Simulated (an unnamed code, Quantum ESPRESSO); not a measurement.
# Band offsets of the GaP/AlP(110) superlattice, 5 + 5 layers, a = 5.51 Å, part 4 of 8

How do the band edges meet in the GaP/AlP(110) superlattice, 5 + 5 layers, a = 5.51 Å?

Quantum ESPRESSO 7.5; plane-wave DFT, PBE, GBRV ultrasoft pseudopotentials; geometry and cross-check by the unnamed code with PAW datasets.

So far. Step 3 (Ground state of bulk GaP): The run needed 10 iterations to bring the estimated error under 1e-07 Ry. Step 6 (Macroscopic average of bulk GaP): In a crystal the running mean should be flat; that of average.x keeps a ripple of 0.24 eV. The line-up therefore uses an exact Fourier window on the same potential.

**7. Self-consistent run of bulk AlP**

System of this step: AlP, zinc blende at a = 5.51 Å. It takes space group F-43m (No. 216, cubic). Conventional cell: a = 5.510 Å, b = 5.510 Å, c = 5.510 Å, α = 90.00°, β = 90.00°, γ = 90.00°. Nearest to Al lie 4 P at 2.39 Å. P has 4 Al at 2.39 Å nearest. Farther neighbours are not listed.

Contents of b.in:

```
&control
  prefix = 'b'
  outdir = './out'
  pseudo_dir = './pseudo'
  calculation = 'scf'
  tprnfor = .true.
/
&system
  ibrav = 0
  nat = 4
  ntyp = 2
  ecutwfc = 40
  ecutrho = 200
  occupations = 'smearing'
  smearing = 'fd'
  degauss = 0.002
/
&electrons
  conv_thr = 1e-07
  mixing_beta = 0.5
  electron_maxstep = 120
/
ATOMIC_SPECIES
  Al  26.9815  al_pbe_v1.uspp.F.UPF
  P   30.9738  p_pbe_v1.5.uspp.F.UPF
CELL_PARAMETERS angstrom
  5.51000000000000 0.00000000000000 0.00000000000000
  0.00000000000000 3.89615836433788 0.00000000000000
  0.00000000000000 0.00000000000000 3.89615836433788
ATOMIC_POSITIONS crystal
  Al  0.000000000000 0.000000000000 0.000000000000
  P   0.250000000000 0.500000000000 0.000000000000
  Al  0.500000000000 0.500000000000 0.500000000000
  P   0.750000000000 0.000000000000 0.500000000000
K_POINTS automatic
  6 8 8 0 0 0
```

Launch:

```sh
$ OMP_NUM_THREADS=1 mpirun -n 8 pw.x -nk 8 -in b.in > b.out
```

The log of the run:

```text
[banner, memory and clock lines left out]
Program PWSCF v.7.5 starts

          URL

     Found identity + ( -0.5000 -0.5000 -0.5000) symmetry
     This is a supercell, fractional translations are disabled
     Message from routine setup:
     using ibrav=0 with symmetry is DISCOURAGED, use correct ibrav instead

     G-vector sticks info

     bravais-lattice index     =            0
     lattice parameter (alat)  =      10.4124  a.u.
     unit-cell volume          =     564.4447 (a.u.)^3
     number of atoms/cell      =            4
     number of atomic types    =            2
     number of electrons       =        16.00
     number of Kohn-Sham states=           12
     kinetic-energy cutoff     =      40.0000  Ry
     charge density cutoff     =     200.0000  Ry
     scf convergence threshold =      1.0E-07
     mixing beta               =       0.5000
     number of iterations used =            8  plain     mixing
     Exchange-correlation=  SLA  PW   PBX  PBC
                           (   1   4   3   4   0   0   0)

     celldm(1)=  10.412391  celldm(2)=   0.000000  celldm(3)=   0.000000
     celldm(4)=   0.000000  celldm(5)=   0.000000  celldm(6)=   0.000000

     crystal axes: (cart. coord. in units of alat)
               a(1) = (   1.000000   0.000000   0.000000 )
               a(2) = (   0.000000   0.707107   0.000000 )
               a(3) = (   0.000000   0.000000   0.707107 )

     reciprocal axes: (cart. coord. in units 2 pi/alat)
               b(1) = (  1.000000  0.000000  0.000000 )
               b(2) = (  0.000000  1.414214  0.000000 )
               b(3) = (  0.000000  0.000000  1.414214 )

     PseudoPot. # 1 for Al read from file:
     ./pseudo/al_pbe_v1.uspp.F.UPF
     Pseudo is Ultrasoft + core correction, Zval =  3.0
     Generated by new atomic code, or converted to UPF format
     Using radial grid of  893 points,  3 beta functions with:
                l(1) =   0
                l(2) =   1
                l(3) =   2
     Q(r) pseudized with  8 coefficients,  rinner =    0.900   0.900   0.900
                                                       0.900   0.900

     PseudoPot. # 2 for P  read from file:
     ./pseudo/p_pbe_v1.5.uspp.F.UPF
     Pseudo is Ultrasoft + core correction, Zval =  5.0
     Generated by new atomic code, or converted to UPF format
     Using radial grid of  903 points,  6 beta functions with:
                l(1) =   0
                l(2) =   0
                l(3) =   1
                l(4) =   1
                l(5) =   2
                l(6) =   2
     Q(r) pseudized with  8 coefficients,  rinner =    1.300   1.300   1.300
                                                       1.300   1.300

     atomic species   valence    mass     pseudopotential
     Al                3.00    26.98150     Al( 1.00)
     P                 5.00    30.97380     P ( 1.00)

      8 Sym. Ops. (no inversion) found

   Cartesian axes

     site n.     atom                  positions (alat units)
         1        Al     tau(   1) = (   0.0000000   0.0000000   0.0000000  )
         2        P      tau(   2) = (   0.2500000   0.3535534   0.0000000  )
         3        Al     tau(   3) = (   0.5000000   0.3535534   0.3535534  )
         4        P      tau(   4) = (   0.7500000   0.0000000   0.3535534  )

     number of k points=    60  Fermi-Dirac smearing, width (Ry)=  0.0020
                       cart. coord. in units 2pi/alat
        k(    1) = (   0.0000000   0.0000000   0.0000000), wk =   0.0052083
        k(    2) = (   0.0000000   0.0000000   0.1767767), wk =   0.0208333
        k(    3) = (   0.0000000   0.0000000   0.3535534), wk =   0.0208333
        k(    4) = (   0.0000000   0.0000000   0.5303301), wk =   0.0208333
        k(    5) = (   0.0000000   0.0000000  -0.7071068), wk =   0.0104167
        k(    6) = (   0.0000000   0.1767767   0.1767767), wk =   0.0208333
        k(    7) = (   0.0000000   0.1767767   0.3535534), wk =   0.0416667
        k(    8) = (   0.0000000   0.1767767   0.5303301), wk =   0.0416667
        k(    9) = (   0.0000000   0.1767767  -0.7071068), wk =   0.0208333
        k(   10) = (   0.0000000   0.3535534   0.3535534), wk =   0.0208333
        k(   11) = (   0.0000000   0.3535534   0.5303301), wk =   0.0416667
        k(   12) = (   0.0000000   0.3535534  -0.7071068), wk =   0.0208333
        k(   13) = (   0.0000000   0.5303301   0.5303301), wk =   0.0208333
        k(   14) = (   0.0000000   0.5303301  -0.7071068), wk =   0.0208333
        k(   15) = (   0.0000000  -0.7071068  -0.7071068), wk =   0.0052083
        k(   16) = (   0.1666667   0.0000000   0.0000000), wk =   0.0104167
        k(   17) = (   0.1666667   0.0000000   0.1767767), wk =   0.0416667
        k(   18) = (   0.1666667   0.0000000   0.3535534), wk =   0.0416667
        k(   19) = (   0.1666667   0.0000000   0.5303301), wk =   0.0416667
        k(   20) = (   0.1666667   0.0000000  -0.7071068), wk =   0.0208333
        k(   21) = (   0.1666667   0.1767767   0.1767767), wk =   0.0416667
        k(   22) = (   0.1666667   0.1767767   0.3535534), wk =   0.0833333
        k(   23) = (   0.1666667   0.1767767   0.5303301), wk =   0.0833333
        k(   24) = (   0.1666667   0.1767767  -0.7071068), wk =   0.0416667
        k(   25) = (   0.1666667   0.3535534   0.3535534), wk =   0.0416667
        k(   26) = (   0.1666667   0.3535534   0.5303301), wk =   0.0833333
        k(   27) = (   0.1666667   0.3535534  -0.7071068), wk =   0.0416667
        k(   28) = (   0.1666667   0.5303301   0.5303301), wk =   0.0416667
        k(   29) = (   0.1666667   0.5303301  -0.7071068), wk =   0.0416667
        k(   30) = (   0.1666667  -0.7071068  -0.7071068), wk =   0.0104167
        k(   31) = (   0.3333333   0.0000000   0.0000000), wk =   0.0104167
        k(   32) = (   0.3333333   0.0000000   0.1767767), wk =   0.0416667
        k(   33) = (   0.3333333   0.0000000   0.3535534), wk =   0.0416667
        k(   34) = (   0.3333333   0.0000000   0.5303301), wk =   0.0416667
        k(   35) = (   0.3333333   0.0000000  -0.7071068), wk =   0.0208333
        k(   36) = (   0.3333333   0.1767767   0.1767767), wk =   0.0416667
        k(   37) = (   0.3333333   0.1767767   0.3535534), wk =   0.0833333
        k(   38) = (   0.3333333   0.1767767   0.5303301), wk =   0.0833333
        k(   39) = (   0.3333333   0.1767767  -0.7071068), wk =   0.0416667
        k(   40) = (   0.3333333   0.3535534   0.3535534), wk =   0.0416667
        k(   41) = (   0.3333333   0.3535534   0.5303301), wk =   0.0833333
        k(   42) = (   0.3333333   0.3535534  -0.7071068), wk =   0.0416667
[...]
8.2060   8.4452   9.4148   9.9438

          k = 0.1667 0.1768 0.5303 (  2414 PWs)   bands (ev):

    -5.5152  -4.6260  -0.2138   0.8676   1.8877   3.1138   3.3127   3.7738
     8.2799   8.6645   9.5246   9.6844

          k = 0.1667 0.1768-0.7071 (  2414 PWs)   bands (ev):

    -4.9997  -4.9997   0.0776   0.0776   2.5046   2.5046   3.5104   3.5105
     8.5272   8.5272   9.4637   9.4638

          k = 0.1667 0.3536 0.3536 (  2417 PWs)   bands (ev):

    -5.6817  -4.4339  -0.0744   1.4984   1.5660   2.5568   3.1953   3.6979
     8.0731   8.8281   9.1332  10.2958

          k = 0.1667 0.3536 0.5303 (  2410 PWs)   bands (ev):

    -5.2347  -4.4709  -0.1578   0.7311   1.6126   2.8149   2.8429   3.2626
     7.6155   8.0039   8.9423  10.1715

          k = 0.1667 0.3536-0.7071 (  2412 PWs)   bands (ev):

    -4.7671  -4.7671   0.0558   0.0559   2.1788   2.1788   3.0918   3.0919
     7.5087   7.5087   9.4131   9.4131

          k = 0.1667 0.5303 0.5303 (  2411 PWs)   bands (ev):

    -4.8422  -4.3633  -0.2695   0.2475   1.6230   2.5987   2.8408   2.8723
     7.1593   7.2355   8.0975   9.1439

          k = 0.1667 0.5303-0.7071 (  2408 PWs)   bands (ev):

    -4.4880  -4.4880  -0.2105  -0.2104   2.1014   2.1014   2.8510   2.8510
     6.9438   6.9438   8.2861   8.2861

          k = 0.1667-0.7071-0.7071 (  2408 PWs)   bands (ev):

    -4.3521  -4.3521  -0.4062  -0.4061   2.4212   2.4213   2.4867   2.4867
     6.8938   6.8938   7.7410   7.7410

          k = 0.3333 0.0000 0.0000 (  2437 PWs)   bands (ev):

    -6.2253  -5.1839   0.7697   3.0494   3.0601   3.0601   4.0256   4.0256
     6.9898   7.9422   8.3059   9.2488

          k = 0.3333 0.0000 0.1768 (  2429 PWs)   bands (ev):

    -6.1223  -5.1185   0.6097   2.3897   2.7483   3.1418   4.0605   4.1681
     7.3680   8.5013   8.5500   9.2860

          k = 0.3333 0.0000 0.3536 (  2409 PWs)   bands (ev):

    -5.8311  -4.9660   0.0646   1.2194   2.6008   3.3695   4.1294   4.2471
     7.7918   7.9618   9.6930  10.0376

          k = 0.3333 0.0000 0.5303 (  2412 PWs)   bands (ev):

    -5.4175  -4.8730  -0.4740   0.1643   2.9401   3.6844   4.0345   4.1342
     7.6421   8.1041   9.5338   9.6923

          k = 0.3333 0.0000-0.7071 (  2402 PWs)   bands (ev):

    -5.0302  -5.0302  -0.4723  -0.4722   3.5092   3.5092   3.9789   3.9790
     7.8864   7.8864   9.4803   9.4807

          k = 0.3333 0.1768 0.1768 (  2423 PWs)   bands (ev):

    -6.0201  -5.0529   0.5260   2.1337   2.4594   3.1279   3.4745   4.4669
     7.9996   8.8873   8.9658   9.2647

          k = 0.3333 0.1768 0.3536 (  2417 PWs)   bands (ev):

    -5.7317  -4.8986   0.1120   1.2200   2.2144   3.3048   3.3476   4.3395
     8.5346   8.5710   9.6130   9.7355

          k = 0.3333 0.1768 0.5303 (  2405 PWs)   bands (ev):

    -5.3238  -4.7999  -0.3880   0.2230   2.5202   3.4657   3.5447   3.8929
     8.1728   8.5038   9.2443   9.4407

          k = 0.3333 0.1768-0.7071 (  2414 PWs)   bands (ev):

    -4.9463  -4.9463  -0.3918  -0.3918   3.0995   3.0995   3.6869   3.6869
     8.1149   8.1149   9.4489   9.4490

          k = 0.3333 0.3536 0.3536 (  2408 PWs)   bands (ev):

    -5.4527  -4.7366   0.0981   0.9892   1.5967   2.5836   3.3651   3.9731
     8.4112   9.0144   9.5100  10.2509

          k = 0.3333 0.3536 0.5303 (  2399 PWs)   bands (ev):

    -5.0648  -4.6152  -0.1938   0.3078   1.6699   2.4615   3.4044   3.4359
     7.7960   8.4224   9.7013  10.4348

          k = 0.3333 0.3536-0.7071 (  2412 PWs)   bands (ev):

    -4.7223  -4.7223  -0.2099  -0.2098   2.1663   2.1663   3.2990   3.2990
     7.8191   7.8191  10.2410  10.2410

          k = 0.3333 0.5303 0.5303 (  2406 PWs)   bands (ev):

    -4.7208  -4.4387  -0.1449   0.1331   1.3398   2.0039   2.8198   3.1048
     7.5033   8.3850   9.2986  10.4822

          k = 0.3333 0.5303-0.7071 (  2398 PWs)   bands (ev):

    -4.4566  -4.4566  -0.1515  -0.1514   1.7088   1.7088   2.7003   2.7003
     7.8366   7.8366   9.6144   9.6144

          k = 0.3333-0.7071-0.7071 (  2400 PWs)   bands (ev):

    -4.3289  -4.3289  -0.2289  -0.2289   1.9233   1.9233   2.1542   2.1542
     8.0850   8.0850   9.0119   9.0119

          k =-0.5000 0.0000 0.0000 (  2396 PWs)   bands (ev):

    -5.7619  -5.7619   1.8718   1.8718   3.4927   3.4927   3.4927   3.4927
     7.6026   7.6026   8.7978   8.7979

          k =-0.5000 0.0000 0.1768 (  2446 PWs)   bands (ev):

    -5.6727  -5.6727   1.4700   1.4700   3.4294   3.4294   3.5568   3.5569
     7.9863   7.9863   9.2613   9.2614

          k =-0.5000 0.0000 0.3536 (  2410 PWs)   bands (ev):

    -5.4326  -5.4326   0.5361   0.5362   3.5561   3.5561   3.7238   3.7239
     8.1841   8.1842   9.5754   9.5754

          k =-0.5000 0.0000 0.5303 (  2398 PWs)   bands (ev):

    -5.1427  -5.1427  -0.3237  -0.3237   3.8396   3.8396   3.9121   3.9121
     7.7535   7.7535   9.4574   9.4578

          k =-0.5000 0.0000-0.7071 (  2388 PWs)   bands (ev):

    -5.0007  -5.0007  -0.6736  -0.6735   3.9981   3.9981   3.9981   3.9981
     7.4472   7.4472   9.5586   9.5586

          k =-0.5000 0.1768 0.1768 (  2432 PWs)   bands (ev):

    -5.5841  -5.5841   1.2846   1.2846   2.9024   2.9024   3.8552   3.8552
     8.5719   8.5719   9.4613   9.4614

          k =-0.5000 0.1768 0.3536 (  2398 PWs)   bands (ev):

    -5.3458  -5.3458   0.5668   0.5669   2.7604   2.7604   3.9954   3.9954
     8.7214   8.7214   9.4754   9.4755

          k =-0.5000 0.1768 0.5303 (  2398 PWs)   bands (ev):

    -5.0587  -5.0587  -0.2394  -0.2394   3.0494   3.0494   3.9602   3.9602
     8.2222   8.2222   9.5289   9.5289

          k =-0.5000 0.1768-0.7071 (  2400 PWs)   bands (ev):

    -4.9184  -4.9183  -0.5786  -0.5786   3.3090   3.3090   3.8216   3.8216
     8.0667   8.0667   9.2824   9.2824

          k =-0.5000 0.3536 0.3536 (  2406 PWs)   bands (ev):

    -5.1130  -5.1130   0.4601   0.4601   1.9952   1.9952   3.9238   3.9238
     8.4793   8.4793  10.7703  10.8784

          k =-0.5000 0.3536 0.5303 (  2402 PWs)   bands (ev):

    -4.8343  -4.8343  -0.0472  -0.0472   2.0037   2.0037   3.5776   3.5776
     8.4028   8.4028   9.9077   9.9077

          k =-0.5000 0.3536-0.7071 (  2396 PWs)   bands (ev):

    -4.6990  -4.6990  -0.3341  -0.3340   2.2102   2.2102   3.3015   3.3015
     8.6648   8.6649   9.2368   9.2368

          k =-0.5000 0.5303 0.5303 (  2406 PWs)   bands (ev):

    -4.5683  -4.5683  -0.0097  -0.0096   1.5038   1.5038   2.9640   2.9641
     8.5939   8.5939  10.3122  10.3122

          k =-0.5000 0.5303-0.7071 (  2400 PWs)   bands (ev):

    -4.4405  -4.4405  -0.1244  -0.1243   1.5809   1.5809   2.5682   2.5682
     8.8792   8.8792   9.9076   9.9076

          k =-0.5000-0.7071-0.7071 (  2432 PWs)   bands (ev):

    -4.3171  -4.3171  -0.1160  -0.1159   1.6739   1.6739   2.0123   2.0123
     9.0826   9.0826  10.5252  10.5252

     the Fermi energy is     5.5126 ev

!    total energy              =     -44.63565586 Ry
     estimated scf accuracy    <       0.00000001 Ry
     smearing contrib. (-TS)   =      -0.00000000 Ry
     internal energy E=F+TS    =     -44.63565586 Ry

     The total energy is F=E-TS. E is the sum of the following terms:
     one-electron contribution =       6.58281522 Ry
     hartree contribution      =       3.78435258 Ry
     xc contribution           =     -20.43950567 Ry
     ewald contribution        =     -34.56331799 Ry

     convergence has been achieved in   7 iterations

     Forces acting on atoms (cartesian axes, Ry/au):

     atom    1 type  1   force =     0.00000000    0.00000000    0.00000000
     atom    2 type  2   force =    -0.00000381    0.00000000    0.00000000
     atom    3 type  1   force =     0.00000000    0.00000000    0.00000000
     atom    4 type  2   force =     0.00000381    0.00000000    0.00000000

     Total force =     0.000005     Total SCF correction =     0.000056
     SCF correction compared to forces is large: reduce conv_thr to get better values

     XML data file, charge density, pseudopotentials, collected wavefunctions

```

Read from the output:

- free energy: -607.2990 eV
- Fermi energy: 5.513 eV

(Continued in part 5 of 8.)

[Logs are printed without paths, hosts, clocks, repeated set-up lines and the standing remarks that a program may print on its own settings, such as how far it seeks lower states.]

[Hosts, paths, dates, database ids (printed as entryN), source tags and the programs' standing remarks are cut or masked in the printed files.]

[Maps of the electrostatic potential energy from the unnamed code leave out the sawtooth potential of an applied field or a dipole correction, so their vacuum need not be flat; planar profiles and work functions include it.]
